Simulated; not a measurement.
# I on Pd(100): change of the work function

Wanted: Δφ(θ) for I/Pd(100), starting from the top site.

Main program and level: unnamed code; plane-wave DFT, PBE, built-in PAW.

## Step 1: The structure

The cell holds 4 atoms: 4 Pd. Cell: a = 2.751 Å, b = 2.751 Å, c = 23.835 Å, α = 90.0°, β = 90.0°, γ = 90.0°. Vacuum lies along c.

## Step 2: The clean slab

The bare slab comes first, as the zero from which every change is counted. The two lowest layers are held at bulk places and the upper ones relax. The dipole correction removes the false field that a one-sided slab makes across the periodic vacuum, so each face gets a flat vacuum level of its own.

input.yaml

```yaml
crystal:
  lattice:
    - [2.7506453788, 0.0, 0.0]
    - [0.0, 2.7506453788, 0.0]
    - [0.0, 0.0, 23.835]
  atoms:
    - { symbol: Pd, position: [0.5, 0.5, 0.3775959723] }
    - { symbol: Pd, position: [0.0, 0.0, 0.4591986574] }
    - { symbol: Pd, position: [0.5, 0.5, 0.5408013426] }
    - { symbol: Pd, position: [0.0, 0.0, 0.6224040277] }
kpoints:
  mp_grid: { grid: [11, 11, 1] }
hamiltonian:
  xc: pbe
scf:
  occupations: { method: fermi_dirac, width: 0.1 }
  convergence: { dr2_threshold: 1.0e-08 }
efield:
  axis: 3
  dipole_correction: true
  ramp_position: 0.97
  ramp_width: 0.06
relax:
  f_tol: 0.02
  max_steps: 60
  constraints: [{ sites: [0, 1] }]
output:
  write_potential: true
  write_density: true
  volumetric_format: npy
```

Command:

```
> dft run input.yaml --threads 4 --pin off --max-ram 12288MiB --backend cpu --events-out ev --progress --plain --runs-dir out
```

Numbers of over 12 decimals in the logs are rounded to 6 here.

Output:

```text
Engine: dft, aarch64-unknown-linux-gnu
Pseudopotentials: kind: paw
Pseudopotential: Pd, paw, valence charge 18, recommended cutoff 420 eV (normal), Pd.paw
Functional definition: PBE
  parameter kappa = 0.804
  parameter beta = 0.066725
  exchange = pbe_x(kappa = kappa, mu = beta*pi^2/3)
  correlation = pbe_c(beta = beta)
Crystal: 4 atoms, lattice volume = 180.337 Å³
Basis set: ecut = 420 eV, 3579 PW (Γ), exchange–correlation on 40×40×320 points (8 copies of the dense FFT grid, shifted against one another)
Bands: 44, of which v1, the nominal top of the filled ones, is band 36 counted from 1 (35 counted from 0)
Symmetry: 8 space group operations
k-points: 21 of 121
Non-local potential: Pd, projectors of the file, l = 0: 2, l = 1: 2, l = 2: 2, l = 3: 1
PAW form: soft (Blöchl's): semilocal exchange-correlation on the pseudo side does not see the compensation charge
PAW one-centre angular grid: Pd, 590 points (default); XC on 64 Gauss nodes
Initial density: superposition of atomic densities (neutral atoms: chi_scale 0, normalization atom), corrected by the library's trained network
Initial wavefunctions: pseudopotential atomic-orbital guess
Functional: x = pbe(κ = 0.804, μ = 0.219515), c = pbe(β = 0.066725)
SCF iter   1: F=—  HF=-27890.100199 eV  |F-HF|=—  |Δ(HF+E_count)|=         —  Δρ=8.21e-3  dr2=7.83e-1  ethr=1.77e-3  p=0.000 e·Å  D=1.08e-13 V/Å  ΔV_dip=-0.00 eV  dr2_dipole=9.41e-8  V_vac-E_F(+/−)=4.79/4.79 eV  ⟨swp⟩=8.6  Hψ=4200  notcnv=0  defer=8
efield: sawtooth ramp at fractional position 0.9700 (set: `efield.ramp_position`, or a place that a band, a saddle search or an elastic batch's reference lends), width 0.0600; the density the first Hamiltonian is built on has a dipole p = 0.000 e·Å; the dipole correction subtracts the counter field D = 1.08e-13 V/Å, which shifts the + side's vacuum level by -0.00 eV against the − side's; the planar-averaged density in the ramp window peaks in size at 7.1e-6 e/Å³
preconditioner: auto → LDOS  [metal: Δε(μ)=0.013 eV  Ē_g=7.035 eV  σ=0.100 eV  W_gap=0.03  n_scr=28 (ndim 8)  ℏωp=17.5 eV  f_vac=0.617  D(μ)=8.06/eV (n_scr^D=72)  β→1.0]
SCF iter   2: F=—  HF=-27890.084058 eV  |F-HF|=—  |Δ(HF+E_count)|=   1.61e-2  Δρ=7.04e-3  dr2=1.29e-1  ethr=1.09e-3  p=0.000 e·Å  D=1.61e-5 V/Å  ΔV_dip=-0.00 eV  dr2_dipole=1.69e-7  V_vac-E_F(+/−)=5.14/5.14 eV  ⟨swp⟩=2.7  Hψ=1230  notcnv=0  defer=26
SCF iter   3: F=—  HF=-27890.071524 eV  |F-HF|=—  |Δ(HF+E_count)|=   1.25e-2  Δρ=2.89e-3  dr2=7.72e-2  ethr=1.80e-4  p=0.000 e·Å  D=3.33e-6 V/Å  ΔV_dip=-0.00 eV  dr2_dipole=1.22e-8  V_vac-E_F(+/−)=5.03/5.03 eV  ⟨swp⟩=2.2  Hψ=1422  notcnv=0  defer=26
SCF iter   4: F=—  HF=-27890.069106 eV  |F-HF|=—  |Δ(HF+E_count)|=   2.42e-3  Δρ=7.04e-4  dr2=1.47e-3  ethr=1.07e-4  p=0.000 e·Å  D=1.04e-6 V/Å  ΔV_dip=-0.00 eV  dr2_dipole=3.66e-9  V_vac-E_F(+/−)=5.09/5.09 eV  ⟨swp⟩=1.7  Hψ=928  notcnv=0  defer=26
SCF iter   5: F=—  HF=-27890.069467 eV  |F-HF|=—  |Δ(HF+E_count)|=   3.61e-4  Δρ=2.45e-4  dr2=9.01e-5  ethr=2.05e-6  p=0.000 e·Å  D=2.98e-6 V/Å  ΔV_dip=-0.00 eV  dr2_dipole=3.10e-9  V_vac-E_F(+/−)=5.10/5.10 eV  ⟨swp⟩=2.0  Hψ=1383  notcnv=0  defer=26
SCF iter   6: F=—  HF=-27890.069652 eV  |F-HF|=—  |Δ(HF+E_count)|=   1.85e-4  Δρ=4.93e-5  dr2=6.36e-6  ethr=1.25e-7  p=0.000 e·Å  D=2.56e-7 V/Å  ΔV_dip=-0.00 eV  dr2_dipole=1.05e-10  V_vac-E_F(+/−)=5.09/5.09 eV  ⟨swp⟩=2.0  Hψ=1394  notcnv=0  defer=26
SCF iter   7: F=—  HF=-27890.069653 eV  |F-HF|=—  |Δ(HF+E_count)|=   6.59e-7  Δρ=2.18e-5  dr2=1.13e-6  ethr=8.83e-9  p=0.000 e·Å  D=2.07e-7 V/Å  ΔV_dip=-0.00 eV  dr2_dipole=4.90e-12  V_vac-E_F(+/−)=5.09/5.09 eV  ⟨swp⟩=2.8  Hψ=1609  notcnv=0  defer=26
SCF iter   8: F=—  HF=-27890.069653 eV  |F-HF|=—  |Δ(HF+E_count)|=   2.72e-7  Δρ=7.13e-6  dr2=1.40e-7  ethr=1.57e-9  p=0.000 e·Å  D=7.15e-8 V/Å  ΔV_dip=-0.00 eV  dr2_dipole=3.57e-13  V_vac-E_F(+/−)=5.09/5.09 eV  ⟨swp⟩=2.5  Hψ=1586  notcnv=0  defer=26
SCF iter   9: F=—  HF=-27890.069653 eV  |F-HF|=—  |Δ(HF+E_count)|=   1.32e-7  Δρ=2.66e-6  dr2=1.07e-8  ethr=1.94e-10  p=-0.000 e·Å  D=-2.17e-8 V/Å  ΔV_dip=0.00 eV  dr2_dipole=4.96e-13  V_vac-E_F(+/−)=5.09/5.09 eV  ⟨swp⟩=2.1  Hψ=1357  notcnv=0  defer=26
SCF iter  10: F=-27890.069653 eV  HF=-27890.069653 eV  |F-HF|=1.04e-8  |Δ(HF+E_count)|=   7.48e-8  Δρ=6.03e-7  dr2=5.84e-10  ethr=1.39e-11  p=-0.000 e·Å  D=-3.41e-9 V/Å  ΔV_dip=0.00 eV  dr2_dipole=1.19e-13  V_vac-E_F(+/−)=5.09/5.09 eV  ⟨swp⟩=9.1  Hψ=6022  notcnv=0
SCF 1 converged in 10 iterations: F = -27890.069653 eV  dr2 = 5.84e-10
  greatest PAW one-centre occupation: 0.999 electrons in one spin orbital (limit 2), on the Pd atom at site 3 (counted from 0), in its partial waves of l = 0
relax step   1: F+E_penalty+E_count = -27890.06965335 eV  Δ(F+E_penalty+E_count) = +0.000e0 eV  max|allowed force component| = 2.005e-1 eV/Å  Δτ_max = 0.0000 Å  (10 SCF iters, accepted)
Initial density: handed on by an earlier stage of this run
Initial wavefunctions: those handed on with the density
iter 1 solved again at ethr=1.93e-4 eV; its pass at ethr=3.10e-3 eV (dr2=1.39e-1 eV) is discarded
SCF iter   1: F=—  HF=-27890.110763 eV  |F-HF|=—  |Δ(HF+E_count)|=         —  Δρ=8.18e-3  dr2=1.58e-1  ethr=1.93e-4  p=-0.000 e·Å  D=-2.79e-7 V/Å  ΔV_dip=0.00 eV  dr2_dipole=7.53e-3  V_vac-E_F(+/−)=5.12/5.12 eV  ⟨swp⟩=2.0  Hψ=3630  notcnv=0  defer=25
efield: sawtooth ramp at fractional position 0.9700 (set: `efield.ramp_position`, or a place that a band, a saddle search or an elastic batch's reference lends), width 0.0600; the density the first Hamiltonian is built on has a dipole p = -0.000 e·Å; the dipole correction subtracts the counter field D = -2.79e-7 V/Å, which shifts the + side's vacuum level by +0.00 eV against the − side's; the planar-averaged density in the ramp window peaks in size at 2.3e-6 e/Å³
eigensolver tolerance schedule calibrated: the retry pair's looser diagonalisation under-reported the residual by θ = 0.12 (0.10/decade); ethr = c·dr2/N_el runs at the constant in force after the calibration composes with the one it found (an armed cap, an earlier calibration), c = 9.5e-2
preconditioner: auto → LDOS  [metal: Δε(μ)=0.018 eV  Ē_g=7.176 eV  σ=0.100 eV  W_gap=0.05  n_scr=28 (ndim 8)  ℏωp=17.5 eV  f_vac=0.612  D(μ)=8.11/eV (n_scr^D=72)  β→1.0]
SCF iter   2: F=—  HF=-27890.114999 eV  |F-HF|=—  |Δ(HF+E_count)|=   4.24e-3  Δρ=6.17e-3  dr2=1.85e-1  ethr=1.93e-4  p=0.010 e·Å  D=9.68e-3 V/Å  ΔV_dip=-0.23 eV  dr2_dipole=2.68e-2  V_vac-E_F(+/−)=4.87/5.10 eV  ⟨swp⟩=2.6  Hψ=1712  notcnv=0  defer=25
[...]
SCF iter   8: F=—  HF=-27890.081324 eV  |F-HF|=—  |Δ(HF+E_count)|=   1.51e-5  Δρ=2.36e-5  dr2=3.51e-6  ethr=2.11e-8  p=-0.000 e·Å  D=-1.80e-4 V/Å  ΔV_dip=0.00 eV  dr2_dipole=6.78e-8  V_vac-E_F(+/−)=5.11/5.10 eV  ⟨swp⟩=1.6  Hψ=960  notcnv=0  defer=26
SCF iter   9: F=—  HF=-27890.081327 eV  |F-HF|=—  |Δ(HF+E_count)|=   3.82e-6  Δρ=7.43e-6  dr2=2.66e-7  ethr=4.66e-9  p=-0.000 e·Å  D=-1.86e-4 V/Å  ΔV_dip=0.00 eV  dr2_dipole=7.70e-9  V_vac-E_F(+/−)=5.11/5.10 eV  ⟨swp⟩=1.7  Hψ=1059  notcnv=0  defer=26
SCF iter  10: F=—  HF=-27890.081328 eV  |F-HF|=—  |Δ(HF+E_count)|=   2.53e-7  Δρ=2.37e-6  dr2=3.82e-8  ethr=3.52e-10  p=-0.000 e·Å  D=-1.85e-4 V/Å  ΔV_dip=0.00 eV  dr2_dipole=1.97e-9  V_vac-E_F(+/−)=5.11/5.10 eV  ⟨swp⟩=1.9  Hψ=1214  notcnv=0  defer=26
SCF iter  11: F=-27890.081328 eV  HF=-27890.081328 eV  |F-HF|=3.00e-9  |Δ(HF+E_count)|=   2.81e-8  Δρ=1.00e-6  dr2=3.92e-9  ethr=1.33e-11  p=-0.000 e·Å  D=-1.84e-4 V/Å  ΔV_dip=0.00 eV  dr2_dipole=1.41e-11  V_vac-E_F(+/−)=5.11/5.10 eV  ⟨swp⟩=9.3  Hψ=6082  notcnv=0
SCF 2 converged in 11 iterations: F = -27890.081328 eV  dr2 = 3.92e-9
  greatest PAW one-centre occupation: 0.999 electrons in one spin orbital (limit 2), on the Pd atom at site 0 (counted from 0), in its partial waves of l = 0
relax step   2: F+E_penalty+E_count = -27890.08132776 eV  Δ(F+E_penalty+E_count) = -1.167e-2 eV  max|allowed force component| = 6.613e-2 eV/Å  Δτ_max = 0.1300 Å  (11 SCF iters, accepted)
SCF iter   1: F=—  HF=-27890.084827 eV  |F-HF|=—  |Δ(HF+E_count)|=         —  Δρ=2.33e-3  dr2=2.70e-2  ethr=1.35e-4  p=-0.000 e·Å  D=-1.84e-4 V/Å  ΔV_dip=0.00 eV  dr2_dipole=5.22e-3  V_vac-E_F(+/−)=5.10/5.09 eV  ⟨swp⟩=3.2  Hψ=1970  notcnv=0  defer=26
efield: sawtooth ramp at fractional position 0.9700 (set: `efield.ramp_position`, or a place that a band, a saddle search or an elastic batch's reference lends), width 0.0600; the density the first Hamiltonian is built on has a dipole p = -0.000 e·Å; the dipole correction subtracts the counter field D = -1.84e-4 V/Å, which shifts the + side's vacuum level by +0.00 eV against the − side's; the planar-averaged density in the ramp window peaks in size at 9.5e-7 e/Å³
preconditioner: auto → LDOS  [metal: Δε(μ)=0.006 eV  Ē_g=7.143 eV  σ=0.100 eV  W_gap=0.01  n_scr=28 (ndim 8)  ℏωp=17.5 eV  f_vac=0.612  D(μ)=8.11/eV (n_scr^D=72)  β→1.0]
SCF iter   2: F=—  HF=-27890.084505 eV  |F-HF|=—  |Δ(HF+E_count)|=   3.22e-4  Δρ=1.57e-3  dr2=1.23e-2  ethr=3.75e-5  p=-0.002 e·Å  D=-2.28e-3 V/Å  ΔV_dip=0.05 eV  dr2_dipole=1.91e-3  V_vac-E_F(+/−)=5.16/5.10 eV  ⟨swp⟩=2.0  Hψ=1605  notcnv=0  defer=26
SCF iter   3: F=—  HF=-27890.082618 eV  |F-HF|=—  |Δ(HF+E_count)|=   1.89e-3  Δρ=5.35e-4  dr2=1.42e-3  ethr=1.71e-5  p=0.000 e·Å  D=1.73e-4 V/Å  ΔV_dip=-0.00 eV  dr2_dipole=1.44e-4  V_vac-E_F(+/−)=5.10/5.10 eV  ⟨swp⟩=2.0  Hψ=1401  notcnv=0  defer=26
SCF iter   4: F=—  HF=-27890.082462 eV  |F-HF|=—  |Δ(HF+E_count)|=   1.56e-4  Δρ=1.64e-4  dr2=7.29e-5  ethr=1.97e-6  p=-0.000 e·Å  D=-4.63e-5 V/Å  ΔV_dip=0.00 eV  dr2_dipole=8.33e-6  V_vac-E_F(+/−)=5.10/5.10 eV  ⟨swp⟩=2.0  Hψ=1289  notcnv=0  defer=26
SCF iter   5: F=—  HF=-27890.082513 eV  |F-HF|=—  |Δ(HF+E_count)|=   5.10e-5  Δρ=3.43e-5  dr2=8.78e-6  ethr=1.01e-7  p=-0.000 e·Å  D=-1.04e-4 V/Å  ΔV_dip=0.00 eV  dr2_dipole=2.83e-6  V_vac-E_F(+/−)=5.10/5.10 eV  ⟨swp⟩=2.6  Hψ=1489  notcnv=0  defer=26
SCF iter   6: F=—  HF=-27890.082511 eV  |F-HF|=—  |Δ(HF+E_count)|=   2.35e-6  Δρ=1.63e-5  dr2=6.87e-7  ethr=1.22e-8  p=-0.000 e·Å  D=-1.01e-4 V/Å  ΔV_dip=0.00 eV  dr2_dipole=5.16e-8  V_vac-E_F(+/−)=5.10/5.10 eV  ⟨swp⟩=1.5  Hψ=1017  notcnv=0  defer=26
SCF iter   7: F=—  HF=-27890.082511 eV  |F-HF|=—  |Δ(HF+E_count)|=   5.42e-7  Δρ=8.26e-6  dr2=2.47e-7  ethr=9.54e-10  p=-0.000 e·Å  D=-1.19e-4 V/Å  ΔV_dip=0.00 eV  dr2_dipole=1.59e-9  V_vac-E_F(+/−)=5.10/5.10 eV  ⟨swp⟩=1.7  Hψ=1075  notcnv=0  defer=26
SCF iter   8: F=—  HF=-27890.082511 eV  |F-HF|=—  |Δ(HF+E_count)|=   1.20e-8  Δρ=3.59e-6  dr2=7.74e-8  ethr=3.44e-10  p=-0.000 e·Å  D=-1.33e-4 V/Å  ΔV_dip=0.00 eV  dr2_dipole=5.05e-10  V_vac-E_F(+/−)=5.10/5.10 eV  ⟨swp⟩=1.1  Hψ=904  notcnv=0  defer=26
SCF iter   9: F=-27890.082511 eV  HF=-27890.082511 eV  |F-HF|=1.42e-8  |Δ(HF+E_count)|=   2.15e-8  Δρ=1.75e-6  dr2=8.26e-9  ethr=1.39e-11  p=-0.000 e·Å  D=-1.33e-4 V/Å  ΔV_dip=0.00 eV  dr2_dipole=1.51e-11  V_vac-E_F(+/−)=5.10/5.10 eV  ⟨swp⟩=8.2  Hψ=6325  notcnv=0
SCF 3 converged in 9 iterations: F = -27890.082511 eV  dr2 = 8.26e-9
relax step   3: F+E_penalty+E_count = -27890.08251139 eV  Δ(F+E_penalty+E_count) = -1.184e-3 eV  max|allowed force component| = 2.316e-3 eV/Å  Δτ_max = 0.0327 Å  (9 SCF iters, accepted)
NSCF: frozen V_eff on 21 k-points
the band table was solved once a step of the walk had ended and its energy, with any forces and stress, was formed, with the checks that follow a solve (5162 applications of the Hamiltonian). They found nothing against the state; the energy, forces and stress were not computed again (output.eigenvalues in the input reference)
WARN: The input density's exchange-correlation potential varies sharply where the density is thin. Do not read a vacuum level from v_tot or v_xc, or from such a field of the output density. On a cell that repeats whose density bears no net charge and no dipole along the vacuum's axis use v_es (v_loc + v_h of the components); under efield.dipole_correction with no amplitude use v_es + v_field, which holds any external [...]
SCF converged after 9 iterations
Free energy (F): -27890.082511 eV
Harris-Foulkes:  -27890.082511 eV  (|F-HF|=1.42e-8)
Internal energy: -27889.825125 eV  (E = F + TS)
E sigma→0 (E₀):  -27889.953818 eV
Entropy (-TS):   -0.257386 eV (-64.347 meV/atom)
Fermi energy:    3.056890 eV
Dipole field:    D = -0.000128 V/Å  (p = -0.000127 e·Å, saw-weighted, corrected)
Work function:   Φ+ = 5.1043 eV   Φ− = 5.1013 eV
Levels:          The Fermi level and band energies are counted from a zero that moves with the ramp; work functions are not
--- Per-component energies (eV) ---
  E_band       = -1731.108540
  E_kinetic    = 2053.375063
  E_local      = -119246.367240  (includes V_loc(G=0)·N_el)
  E_nonlocal   = 870.754065
  E_hartree    = 58376.764909
  E_xc         = -671.926310
  E_vxc        = -842.552198  (∫ρ·V_xc dr)
  E_paw        = -15002.313891  (= ΣΔE_a)
  E_vpaw       = -1319.837397  (= ΣTr[D̂ρ^β])
  E_aug_tail   = 0.000880  (compensation charges beyond the density's cutoff)
  E_efield     = 0.000000  (sawtooth field / dipole correction)
  E_vefield    = 0.000362  (∫n·V_field dr)
  E_ewald      = 45729.887397
  E_smearing   = -0.257386  (= −TS)
  E_closure    = -0.000000  (closes the sum)
  Σ components = -27890.082511   (vs F -27890.082511, Δ=0.00e0)
--- Forces (eV/Å), atoms counted from 1 ---
  atom   1  Pd    -0.00000000     0.00000000    -0.18792898
  atom   2  Pd     0.00000000     0.00000000     0.18365842
  atom   3  Pd     0.00000000     0.00000000     0.00231618
  atom   4  Pd     0.00000000     0.00000000     0.00198807
  max |Σ_I F_I| component: 3.37e-5 eV/Å
--- Band table (eV; the first three rows and the last of 21) ---
  k-point 0: bands = [... 32 lower, 2.4691, 2.5271, 2.5271, 2.9198, 3.0495, 3.1533, 3.1533, 4.1603, ... 4 higher]
  k-point 1: bands = [... 32 lower, 2.2537, 2.2677, 2.7047, 2.7875, 2.9094, 2.9680, 3.1910, 4.5967, ... 4 higher]
  k-point 2: bands = [... 32 lower, 1.9790, 2.1076, 2.5826, 2.6164, 2.9631, 3.1693, 3.2981, 5.4608, ... 4 higher]
  k-point 20: bands = [... 32 lower, 3.2075, 3.2851, 3.5512, 3.6043, 7.0416, 7.8978, 9.1471, 10.0848, ... 4 higher]
--- Relaxed structure (3 steps of the walk, 3 accepted, 0 SCFs on fresh bases) ---
  F+E_penalty+E_count = -27890.08251139 eV   max|allowed force component| = 2.316e-3 eV/Å
  atoms:
    - { symbol: Pd, position: [0.5, 0.5, 0.377596] }
    - { symbol: Pd, position: [0.0, 0.0, 0.459199] }
    - { symbol: Pd, position: [0.5, 0.5, 0.543317] }
    - { symbol: Pd, position: [0, 0.0, 0.626484] }
```

Run time: 14 s. Hardware: 4 threads of Arm Neoverse V1, shared host; peak memory 0.5 GiB; 53 s of CPU time.

The steps of the relaxation:

```csv
step,energy less that of the first step (eV),largest force component (eV/Å)
1,0.0000,0.2005
2,-0.0117,0.0661
3,-0.0129,0.0023
```

The run keeps the 8 symmetry operations that it works with, so distortions that break them were not tested.

The atoms that moved most (Å):

```csv
atom,dx,dy,dz,length
Pd4,0.000,0.000,0.097,0.097
Pd3,0.000,0.000,0.060,0.060
```

This step gave:

```yaml
energy_at_zero_smearing: -27889.9538 eV
work_function_upper_face: 5.104 eV
dipole_along_the_normal: -1.27e-4 e·Å
```

Running mean over 1.945 Å of the planar mean; the ramp of the sawtooth is left out. The electron's electrostatic potential energy less the Fermi level by z:

z (Å), electron's electrostatic potential energy less the Fermi level (eV) and a bar from the least value:
```
        3       5.10 ##############################
        4       5.10 ##############################
        5       5.10 ##############################
        6       5.06 ##############################
        7       4.54 #############################
        8      -1.67 ###############
        9      -8.07 #
       10      -8.46 
       11      -8.49 
       12      -8.02 #
       13      -8.43 
       14      -8.05 #
       15      -7.89 #
       16      -0.96 #################
       17       4.64 #############################
       18       5.07 ##############################
       19       5.10 ##############################
       20       5.10 ##############################
```

The relaxation took 3 steps and lowered the energy by 0.013 eV; the largest force on the free atoms ends at 0.0023 eV/Å.

The work function of the upper face is 5.10 eV.

(Part 1 of 5 ends here.)

[Logs are printed without paths, hosts, clocks, repeated set-up lines and the standing remarks that a program may print on its own settings, such as how far it seeks lower states.]

[Hosts, paths, dates, database ids (printed as entryN), source tags and the programs' standing remarks are cut or masked in the printed files.]

[Maps of the electrostatic potential energy from the program leave out the sawtooth potential of an applied field or a dipole correction, so their vacuum need not be flat; planar profiles and work functions include it.]
